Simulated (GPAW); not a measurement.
## A Na chain with an Ag atom on top of one atom: transmission at several levels

How well does a Na chain with an Ag atom on top of one atom conduct at low bias, and how far do basis and functional move the answer?

Main program and level: GPAW 26.7.0; GPAW LCAO, PAW setups; Landauer transmission from Green's functions with principal layers (ASE), zero bias.

### Step 1. The structure

The cell holds 14 atoms: 13 Na and 1 Ag. Cell: a = 9.000 Å, b = 9.000 Å, c = 42.900 Å, α = 90.0°, β = 90.0°, γ = 90.0°. Regions: left lead, 6 atoms (6 Na); channel, 2 atoms (1 Na and 1 Ag); right lead, 6 atoms (6 Na). Vacuum lies along a and b. The structure is stacked along c, and the current runs across the ab planes.

### Step 2. Double-zeta polarised basis

The script solves lead and junction separately, takes H and S in the orbital basis, and joins semi-infinite leads through their self-energies; the dzp basis is the working standard.

File run.py:

```python
import json
import numpy as np
from ase import Atoms
from ase.transport.calculators import TransportCalculator
from gpaw import GPAW, FermiDirac
from gpaw.lcao.tools import get_lcao_hamiltonian
from scipy.linalg import eigh

# The junction with lead layers at both ends, along the third cell vector
device = Atoms(
    ['Na', 'Na', 'Na', 'Na', 'Na', 'Na', 'Na', 'Ag', 'Na', 'Na', 'Na', 'Na', 'Na', 'Na'],
    positions=[
        [4.50000, 4.50000, 1.65000],
        [4.50000, 4.50000, 4.95000],
        [4.50000, 4.50000, 8.25000],
        [4.50000, 4.50000, 11.55000],
        [4.50000, 4.50000, 14.85000],
        [4.50000, 4.50000, 18.15000],
        [4.50000, 4.50000, 21.45000],
        [7.29000, 4.50000, 21.45000],
        [4.50000, 4.50000, 24.75000],
        [4.50000, 4.50000, 28.05000],
        [4.50000, 4.50000, 31.35000],
        [4.50000, 4.50000, 34.65000],
        [4.50000, 4.50000, 37.95000],
        [4.50000, 4.50000, 41.25000]],
    cell=[[9.0, 0.0, 0.0], [0.0, 9.0, 0.0], [0.0, 0.0, 42.9]],
    pbc=True)

# One principal layer of the lead: the first 4 atoms of the device
lead = Atoms(
    ['Na', 'Na', 'Na', 'Na'],
    positions=[
        [4.50000, 4.50000, 1.65000],
        [4.50000, 4.50000, 4.95000],
        [4.50000, 4.50000, 8.25000],
        [4.50000, 4.50000, 11.55000]],
    cell=[[9.0, 0.0, 0.0], [0.0, 9.0, 0.0], [0.0, 0.0, 13.2]],
    pbc=True)

settings = dict(mode='lcao', basis='dzp', xc='PBE', h=0.2,
                occupations=FermiDirac(0.1), maxiter=250,
                mixer=dict(beta=0.1, nmaxold=8, weight=100.0),
                convergence=dict(density=0.0001))
energies = np.arange(-2, 2 + 1e-9, 0.05)
eta = 0.0001
n1, n2 = 1, 1
# k and -k transmit alike, so half of the mesh across the current serves
mesh = [(i, j) for i in range(n1) for j in range(n2) if (i, j) <= (-i % n1, -j % n2)]
weights = np.array([1 if (i, j) == (-i % n1, -j % n2) else 2 for i, j in mesh]) / (n1 * n2)

# [... helper functions left out ...]
fermi_lead = ground_state(lead, (1, 1, 9), 'lead.txt')
fermi_device = ground_state(device, (1, 1, 2), 'device.txt')
# [... loop over the mesh left out, but for ...]
        # Shift the lead onto the potential of the device's first layer
        shift = ((H[:, 0, 0] - H0[:, 0, 0]) / S0[0, 0]).real.mean()
# [...]
kT = 8.617333e-5 * 300
bias = [0.1, 0.2, 0.5, 1.0, 1.5, 2.0]
# [... integrals and printing left out ...]
```

Started as:

```sh
$ OMP_NUM_THREADS=1 OPENBLAS_NUM_THREADS=1 python run.py
```

What it wrote:

```text
basis functions: device 248, principal layer 68
Fermi level: lead -2.4844 eV, device -2.4272 eV; lead shifted by 0.0005 eV
largest coupling past the next layer 4.16e-12 eV, largest misfit of the first layer 0.015 eV
  E-E_F (eV)   T (one spin)  [channel counts left out]
    -2.000    1.0508e-09
    -1.950    1.0465e-09
    -1.900    1.0414e-09
    -1.850    1.0350e-09
    -1.800    1.0268e-09
    -1.750    1.0154e-09
    -1.700    9.9765e-10
    -1.650    9.6430e-10
    -1.600    8.6898e-10
    -1.550    2.1154e-09
    -1.500    1.1911e-09
    -1.450    1.1145e-09
    -1.400    1.0824e-09
    -1.350    1.0612e-09
    -1.300    1.0432e-09
    -1.250    1.0248e-09
[...]
1.650    9.2340e-01
     1.700    9.1684e-01
     1.750    9.0621e-01
     1.800    1.5607e+00
     1.850    1.8765e+00
     1.900    2.0815e+00
     1.950    2.2217e+00
     2.000    2.3050e+00
conductance at 300 K: 0.24766 G0 a cell; thermopower 37.72 uV/K
current from the zero-bias T(E) at 0.1 V: 1.9088 uA
current from the zero-bias T(E) at 0.2 V: 3.7625 uA
current from the zero-bias T(E) at 0.5 V: 8.8943 uA
current from the zero-bias T(E) at 1.0 V: 19.853 uA
current from the zero-bias T(E) at 1.5 V: 37.663 uA
current from the zero-bias T(E) at 2.0 V: 55.04 uA
```

Wall time 83 s (1 thread of Arm Neoverse V1, shared host); peak memory 1.6 GiB.

Numbers from this step:

| Quantity | Value |
| --- | --- |
| conductance | 0.2477 G₀ |
| largest coupling past the next principal layer | 4.16e-12 eV |
| largest misfit of the first principal layer | 0.01540 eV |
| shift that aligns the lead | 5.06e-4 eV |
| basis functions of the junction | 248 |
| basis functions of a principal layer | 68 |
| transmission at the Fermi level (one spin) | 0.2537 |

One spin. Table of transmission, zone mean by energy, zero at the Fermi level:

energy (eV), transmission, zone mean and a bar:
```
    -2.00       0.00 
    -1.85       0.00 
    -1.70       0.00 
    -1.60       0.00 
    -1.45       0.00 
    -1.30       0.00 
    -1.15       0.00 
    -1.05       0.00 
    -0.90       0.00 
    -0.75       0.28 ####
    -0.60       0.35 #####
    -0.50       0.39 #####
    -0.35       0.42 #####
    -0.30       0.42 ######
    -0.20       0.42 #####
    -0.05       0.32 ####
     0.00       0.25 ###
     0.05       0.18 ##
     0.20       0.01 
     0.35       0.09 #
     0.50       0.38 #####
     0.60       0.57 #######
     0.75       0.75 ##########
     0.90       0.85 ###########
     1.05       0.89 ############
     1.15       0.91 ############
     1.30       0.93 ############
     1.45       0.93 ############
     1.60       0.93 ############
     1.70       0.92 ############
     1.85       1.88 ########################
     2.00       2.31 ##############################
```

Not self-consistent under bias; the bias window is split evenly. Table of current through one cell, from the zero-bias transmission by bias:

| bias (V) | current through one cell, from the zero-bias transmission (μA) |
| --- | --- |
| 0.100 | 1.91 |
| 0.200 | 3.76 |
| 0.500 | 8.89 |
| 1.000 | 19.9 |
| 1.500 | 37.7 |
| 2.000 | 55.0 |

Table of transmission of the three most open eigenchannels by energy, zero at the Fermi level:

| energy (eV) | channel 1 | channel 2 | channel 3 |
| --- | --- | --- | --- |
| -1.000 | 6.4e-10 | 1.2e-10 | 0 |
| -0.800 | 0.337 | 7.6e-9 | 6.7e-10 |
| -0.600 | 0.347 | 8.5e-10 | 8.1e-11 |
| -0.400 | 0.412 | 8.4e-10 | 1.5e-10 |
| -0.200 | 0.415 | 8.3e-10 | 1.6e-10 |
| 0.000 | 0.254 | 8.3e-10 | 1.6e-10 |
| 0.200 | 0.00976 | 8.0e-10 | 1.3e-10 |
| 0.400 | 0.174 | 8.3e-10 | 1.4e-10 |
| 0.600 | 0.570 | 8.2e-10 | 1.3e-10 |
| 0.800 | 0.791 | 8.1e-10 | 1.1e-10 |
| 1.000 | 0.880 | 8.1e-10 | 9.3e-11 |
| 1.200 | 0.918 | 8.0e-10 | 7.5e-11 |
| 1.400 | 0.932 | 7.9e-10 | 5.7e-11 |
| 1.600 | 0.928 | 7.8e-10 | 3.8e-11 |
| 1.800 | 0.885 | 0.523 | 0.153 |
| 2.000 | 0.861 | 0.788 | 0.656 |

Couplings past the next layer reach 4.2e-12 eV, small enough to drop; the matrix elements of the cell's first layer differ from the bulk lead's by up to 0.015 eV. That layer keeps its own values in the calculation, and only beyond it is the lead taken as perfect. The Fermi levels of lead and junction count from different zeros of potential, one for each periodic cell; with both set to zero, the small remaining shift is what aligns them. By hand: G = 0.2477 × 77.48 μS = 19.2 μS, a resistance of 52.1 kΩ; at 0.1 V a linear junction would pass 1.92 μA, and the integral over the bias window gives 1.91 μA.

### Step 3. Single-zeta polarised basis

The second zeta is dropped, the polarisation orbitals stay.

run.py: that of step 2 with these lines changed.

```diff
@@ -40,3 +40,3 @@
 
-settings = dict(mode='lcao', basis='dzp', xc='PBE', h=0.2,
+settings = dict(mode='lcao', basis='szp(dzp)', xc='PBE', h=0.2,
                 occupations=FermiDirac(0.1), maxiter=250,
```

What it wrote:

```text
basis functions: device 145, principal layer 40
Fermi level: lead -2.5061 eV, device -2.4407 eV; lead shifted by -0.0015 eV
largest coupling past the next layer 4.06e-12 eV, largest misfit of the first layer 0.015 eV
  E-E_F (eV)   T (one spin)  [channel counts left out]
    -2.000    3.1624e-09
    -1.950    3.1567e-09
    -1.900    3.1508e-09
    -1.850    3.1446e-09
    -1.800    3.1378e-09
    -1.750    3.1300e-09
    -1.700    3.1199e-09
    -1.650    3.1037e-09
    -1.600    3.0608e-09
    -1.550    4.9900e-09
    -1.500    3.2098e-09
    -1.450    3.1744e-09
    -1.400    3.1642e-09
    -1.350    3.1623e-09
    -1.300    3.1659e-09
    -1.250    3.1748e-09
[...]
1.650    9.2920e-01
     1.700    9.2328e-01
     1.750    9.1524e-01
     1.800    1.7861e+00
     1.850    2.0293e+00
     1.900    2.2115e+00
     1.950    2.3340e+00
     2.000    2.4083e+00
conductance at 300 K: 0.32975 G0 a cell; thermopower 29.23 uV/K
current from the zero-bias T(E) at 0.1 V: 2.5393 uA
current from the zero-bias T(E) at 0.2 V: 4.9903 uA
current from the zero-bias T(E) at 0.5 V: 11.414 uA
current from the zero-bias T(E) at 1.0 V: 22.659 uA
current from the zero-bias T(E) at 1.5 V: 39.491 uA
current from the zero-bias T(E) at 2.0 V: 56.17 uA
```

Elapsed: 61 s, on 1 thread; peak memory 1.5 GiB.

This step gave:

```
conductance                                    : 0.3298 G₀
largest coupling past the next principal layer : 4.06e-12 eV
largest misfit of the first principal layer    : 0.01547 eV
shift that aligns the lead                     : -0.001541 eV
basis functions of the junction                : 145
basis functions of a principal layer           : 40
transmission at the Fermi level (one spin)     : 0.3377
```

One spin. Table of transmission, zone mean by energy, zero at the Fermi level:

energy (eV), transmission, zone mean and a bar:
```
    -2.00       0.00 
    -1.90       0.00 
    -1.80       0.00 
    -1.70       0.00 
    -1.55       0.00 
    -1.45       0.00 
    -1.35       0.00 
    -1.25       0.00 
    -1.15       0.00 
    -1.05       0.00 
    -0.90       0.00 
    -0.80       0.10 #
    -0.70       0.23 ###
    -0.60       0.34 ####
    -0.50       0.41 #####
    -0.40       0.46 ######
    -0.25       0.49 ######
    -0.15       0.47 ######
    -0.05       0.40 #####
     0.00       0.34 ####
     0.05       0.26 ###
     0.15       0.10 #
     0.25       0.00 
     0.40       0.13 ##
     0.50       0.34 ####
     0.60       0.55 #######
     0.70       0.70 #########
     0.80       0.79 ##########
     0.90       0.85 ###########
     1.05       0.90 ###########
     1.15       0.92 ###########
     1.25       0.93 ############
     1.35       0.94 ############
     1.45       0.94 ############
     1.55       0.94 ############
     1.70       0.92 ############
     1.80       1.79 ######################
     1.90       2.21 ############################
     2.00       2.41 ##############################
```

Not self-consistent under bias; the bias window is split evenly. The current through one cell, from the zero-bias transmission by bias:

| bias (V) | current through one cell, from the zero-bias transmission (μA) |
| --- | --- |
| 0.100 | 2.54 |
| 0.200 | 4.99 |
| 0.500 | 11.4 |
| 1.000 | 22.7 |
| 1.500 | 39.5 |
| 2.000 | 56.2 |

Table of transmission of the three most open eigenchannels by energy, zero at the Fermi level:

| energy (eV) | channel 1 | channel 2 | channel 3 |
| --- | --- | --- | --- |
| -1.000 | 3.4e-9 | 0 | 0 |
| -0.800 | 0.0987 | 8.8e-10 | 0 |
| -0.600 | 0.339 | 2.4e-9 | 0 |
| -0.400 | 0.458 | 2.5e-9 | 0 |
| -0.200 | 0.486 | 2.5e-9 | 0 |
| 0.000 | 0.338 | 2.4e-9 | 0 |
| 0.200 | 0.0401 | 2.3e-9 | 0 |
| 0.400 | 0.125 | 2.3e-9 | 0 |
| 0.600 | 0.548 | 2.2e-9 | 0 |
| 0.800 | 0.791 | 2.0e-9 | 0 |
| 1.000 | 0.886 | 1.9e-9 | 0 |
| 1.200 | 0.925 | 1.8e-9 | 0 |
| 1.400 | 0.938 | 1.6e-9 | 0 |
| 1.600 | 0.933 | 1.3e-9 | 0 |
| 1.800 | 0.867 | 0.755 | 0.164 |
| 2.000 | 0.917 | 0.806 | 0.685 |

The conductance, 0.330 G₀, lies 33 % above that of the dzp run.

### Step 4. GPAW, sz: basis = "sz(dzp)"

One function for each valence shell of the setup, as for a first survey of a large system.

run.py: that of step 3 with these lines changed.

```diff
@@ -40,3 +40,3 @@
 
-settings = dict(mode='lcao', basis='szp(dzp)', xc='PBE', h=0.2,
+settings = dict(mode='lcao', basis='sz(dzp)', xc='PBE', h=0.2,
                 occupations=FermiDirac(0.1), maxiter=250,
```

What it wrote:

```text
basis functions: device 103, principal layer 28
Fermi level: lead -2.4845 eV, device -2.4179 eV; lead shifted by 0.0001 eV
largest coupling past the next layer 4.26e-12 eV, largest misfit of the first layer 0.009 eV
  E-E_F (eV)   T (one spin)  [channel counts left out]
    -2.000    1.2688e-12
    -1.950    1.2551e-12
    -1.900    1.2400e-12
[...]
1.950    2.4053e+00
     2.000    2.4647e+00
conductance at 300 K: 0.3346 G0 a cell; thermopower 27.74 uV/K
current from the zero-bias T(E) at 0.1 V: 2.5778 uA
current from the zero-bias T(E) at 0.2 V: 5.0718 uA
current from the zero-bias T(E) at 0.5 V: 11.63 uA
current from the zero-bias T(E) at 1.0 V: 22.702 uA
current from the zero-bias T(E) at 1.5 V: 39.601 uA
current from the zero-bias T(E) at 2.0 V: 56.489 uA
```

Elapsed: 46 s, on 1 thread; peak memory 1.4 GiB.

Numbers from this step:

- conductance: 0.3346 G₀
- largest coupling past the next principal layer: 4.26e-12 eV
- largest misfit of the first principal layer: 0.008793 eV
- shift that aligns the lead: 9.55e-5 eV
- basis functions of the junction: 103
- basis functions of a principal layer: 28
- transmission at the Fermi level (one spin): 0.3420

One spin. Table of transmission, zone mean by energy, zero at the Fermi level:

| energy (eV) | transmission, zone mean |
| --- | --- |
| -2.000 | 1.3e-12 |
| -1.800 | 1.2e-12 |
| -1.600 | 0 |
| -1.400 | 1.4e-12 |
| -1.200 | 1.3e-12 |
| -1.000 | 1.4e-12 |
| -0.800 | 0.138 |
| -0.600 | 0.366 |
| -0.400 | 0.468 |
| -0.250 | 0.493 |
| -0.200 | 0.488 |
| 0.000 | 0.342 |
| 0.200 | 0.0510 |
| 0.400 | 0.0987 |
| 0.600 | 0.519 |
| 0.800 | 0.779 |
| 1.000 | 0.881 |
| 1.200 | 0.923 |
| 1.400 | 0.937 |
| 1.600 | 0.933 |
| 1.800 | 1.92 |
| 2.000 | 2.46 |

The conductance, 0.335 G₀, lies 35 % above that of the dzp run.

### Step 5. RPBE in the dzp basis: xc = "RPBE"

Back in the dzp basis, the functional changes from PBE to RPBE, to set the spread between functionals beside that between bases.

run.py: that of step 4 with these lines changed.

```diff
@@ -40,3 +40,3 @@
 
-settings = dict(mode='lcao', basis='sz(dzp)', xc='PBE', h=0.2,
+settings = dict(mode='lcao', basis='dzp', xc='RPBE', h=0.2,
                 occupations=FermiDirac(0.1), maxiter=250,
```

What it wrote:

```text
basis functions: device 248, principal layer 68
Fermi level: lead -2.4036 eV, device -2.3412 eV; lead shifted by 0.0007 eV
largest coupling past the next layer 2.11e-11 eV, largest misfit of the first layer 0.016 eV
  E-E_F (eV)   T (one spin)  [channel counts left out]
    -2.000    1.0630e-09
    -1.950    1.0583e-09
    -1.900    1.0526e-09
[...]
1.950    2.3344e+00
     2.000    2.3775e+00
conductance at 300 K: 0.25485 G0 a cell; thermopower 36.69 uV/K
current from the zero-bias T(E) at 0.1 V: 1.9644 uA
current from the zero-bias T(E) at 0.2 V: 3.8728 uA
current from the zero-bias T(E) at 0.5 V: 9.1355 uA
current from the zero-bias T(E) at 1.0 V: 20.259 uA
current from the zero-bias T(E) at 1.5 V: 38.589 uA
current from the zero-bias T(E) at 2.0 V: 56.321 uA
```

Wall time 84 s (1 thread); peak memory 1.6 GiB.

This step gave:

```
conductance                                    : 0.2549 G₀
largest coupling past the next principal layer : 2.11e-11 eV
largest misfit of the first principal layer    : 0.01592 eV
shift that aligns the lead                     : 6.73e-4 eV
basis functions of the junction                : 248
basis functions of a principal layer           : 68
transmission at the Fermi level (one spin)     : 0.2608
```

One spin. Transmission, zone mean against energy, zero at the Fermi level:

energy (eV), transmission, zone mean and a bar:
```
    -2.00       0.00 
    -1.90       0.00 
    -1.80       0.00 
    -1.70       0.00 
    -1.55       0.00 
    -1.45       0.00 
    -1.35       0.00 
    -1.25       0.00 
    -1.15       0.00 
    -1.05       0.00 
    -0.90       0.00 
    -0.80       0.40 #####
    -0.70       0.32 ####
    -0.60       0.36 #####
    -0.50       0.40 #####
    -0.40       0.42 #####
    -0.30       0.43 #####
    -0.25       0.43 #####
    -0.15       0.40 #####
    -0.05       0.32 ####
     0.00       0.26 ###
     0.05       0.19 ##
     0.15       0.05 #
     0.25       0.00 
     0.40       0.17 ##
     0.50       0.38 #####
     0.60       0.58 #######
     0.70       0.72 #########
     0.80       0.80 ##########
     0.90       0.85 ###########
     1.05       0.90 ###########
     1.15       0.92 ############
     1.25       0.93 ############
     1.35       0.93 ############
     1.45       0.94 ############
     1.55       0.93 ############
     1.70       0.92 ############
     1.80       1.93 ########################
     1.90       2.24 ############################
     2.00       2.38 ##############################
```

The conductance, 0.255 G₀, lies 2.9 % above that of the dzp run.

### Step 6. Cost and result by level

Times are for 1 thread of Arm Neoverse V1, shared host. The runs compared:

| no. | run | conductance (G₀) | time | memory (GiB) |
| --- | --- | --- | --- | --- |
| 1 | dzp | 0.2477 | 83 s | 1.6 |
| 2 | szp | 0.3298 | 61 s | 1.5 |
| 3 | sz | 0.3346 | 46 s | 1.4 |
| 4 | dzp RPBE | 0.2549 | 84 s | 1.6 |

### Step 7. Comparison

The curves are compared point by point over the common energies.

This step: comparison of transmission and cost over codes and levels (GPAW 26.7.0).

Ladder, by row:

| step | code | T at the Fermi level (sum over the listed spins) | conductance (G0) | r.m.s. T(E) from the first | wall time (s) | peak memory (GiB) | threads |
| --- | --- | --- | --- | --- | --- | --- | --- |
| dzp | GPAW | 0.2537 | 0.2477 | 0 | 83.36 | 1.56 | 1 |
| szp | GPAW | 0.3377 | 0.3298 | 0.05671 | 60.54 | 1.49 | 1 |
| sz | GPAW | 0.342 | 0.3346 | 0.07726 | 46.36 | 1.41 | 1 |
| dzp-RPBE | GPAW | 0.2608 | 0.2549 | 0.09896 | 84.09 | 1.56 | 1 |

The transmission, zone mean, sum over the listed spins by energy, zero at the Fermi level:

| energy (eV) | dzp | szp | sz | dzp-RPBE |
| --- | --- | --- | --- | --- |
| -2.000 | 1.1e-9 | 3.2e-9 | 1.3e-12 | 1.1e-9 |
| -1.800 | 1.0e-9 | 3.1e-9 | 1.2e-12 | 1.0e-9 |
| -1.600 | 8.7e-10 | 3.1e-9 | 4.8e-13 | 9.0e-10 |
| -1.400 | 1.1e-9 | 3.2e-9 | 1.4e-12 | 1.1e-9 |
| -1.200 | 1.0e-9 | 3.2e-9 | 1.3e-12 | 1.0e-9 |
| -1.000 | 7.6e-10 | 3.4e-9 | 1.4e-12 | 7.4e-10 |
| -0.800 | 0.337 | 0.0987 | 0.138 | 0.404 |
| -0.600 | 0.347 | 0.339 | 0.366 | 0.363 |
| -0.400 | 0.412 | 0.458 | 0.468 | 0.423 |
| -0.300 | 0.425 | 0.485 | 0.490 | 0.434 |
| -0.250 | 0.424 | 0.490 | 0.493 | 0.433 |
| -0.200 | 0.415 | 0.486 | 0.488 | 0.424 |
| 0.000 | 0.254 | 0.338 | 0.342 | 0.261 |
| 0.200 | 0.00976 | 0.0401 | 0.0510 | 0.0125 |
| 0.400 | 0.174 | 0.125 | 0.0987 | 0.170 |
| 0.600 | 0.570 | 0.548 | 0.519 | 0.578 |
| 0.800 | 0.791 | 0.791 | 0.779 | 0.801 |
| 1.000 | 0.880 | 0.886 | 0.881 | 0.888 |
| 1.200 | 0.918 | 0.925 | 0.923 | 0.924 |
| 1.400 | 0.932 | 0.938 | 0.937 | 0.936 |
| 1.600 | 0.928 | 0.933 | 0.933 | 0.930 |
| 1.800 | 1.56 | 1.79 | 1.92 | 1.93 |
| 2.000 | 2.31 | 2.41 | 2.46 | 2.38 |

[end of part 1 of 2]

[Logs are printed without paths, hosts, clocks, repeated set-up lines and the standing remarks that a program may print on its own settings, such as how far it seeks lower states.]

[Hosts, paths, dates, database ids (printed as entryN), source tags and the programs' standing remarks are cut or masked in the printed files.]
